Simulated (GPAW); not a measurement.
Entries from a set of simulations; values are calculated unless marked as measured.

```json
{"subject": "A Si chain with one atom pushed aside at constant bond length: a series of junctions", "lattice_ang": [[9.0, 0.0, 0.0], [0.0, 9.0, 0.0], [0.0, 0.0, 24.1589]], "atoms": [["Si", 0.5, 0.5, 0.0455], ["Si", 0.5, 0.5, 0.1366], ["Si", 0.5, 0.5, 0.2277], ["Si", 0.5, 0.5, 0.3187], ["Si", 0.5, 0.5, 0.4098], ["Si", 0.5333, 0.5, 0.5], ["Si", 0.5, 0.5, 0.5902], ["Si", 0.5, 0.5, 0.6813], ["Si", 0.5, 0.5, 0.7723], ["Si", 0.5, 0.5, 0.8634], ["Si", 0.5, 0.5, 0.9545]], "method": "GPAW LCAO, PAW setups; Landauer transmission from Green's functions with principal layers (ASE), zero bias", "program": "GPAW 26.7.0", "settings_of_one_run": "offset 0.3 Å, szp(dzp) basis, PBE, grid spacing 0.2 Å, smearing width 0.1 eV, energies (-3, 3, 0.075) eV, broadening 0.0001 eV, 17 k-points along the leads, period 6.6 Å, temperature 300 K, bias (0.1, 0.2, 0.5, 1, 1.5, 2) V", "cost": "5 runs, 3.1 min in all on 1 thread of AMD EPYC 7R43, shared host (the runs of this entry)", "notes": "The geometry was built from estimated bond lengths and not relaxed, so the numbers describe this model structure. The currents use the zero-bias T(E) throughout, which holds only while the bias is small against the distance to the nearest feature.", "results": {"conductance_first_and_last_member": "2.97 and 2.47 G₀", "largest_and_smallest": "2.97 and 2.47 G₀"}}
```

[Logs are printed without paths, hosts, clocks, repeated set-up lines and the standing remarks that a program may print on its own settings, such as how far it seeks lower states.]

[Hosts, paths, dates, database ids (printed as entryN), source tags and the programs' standing remarks are cut or masked in the printed files.]
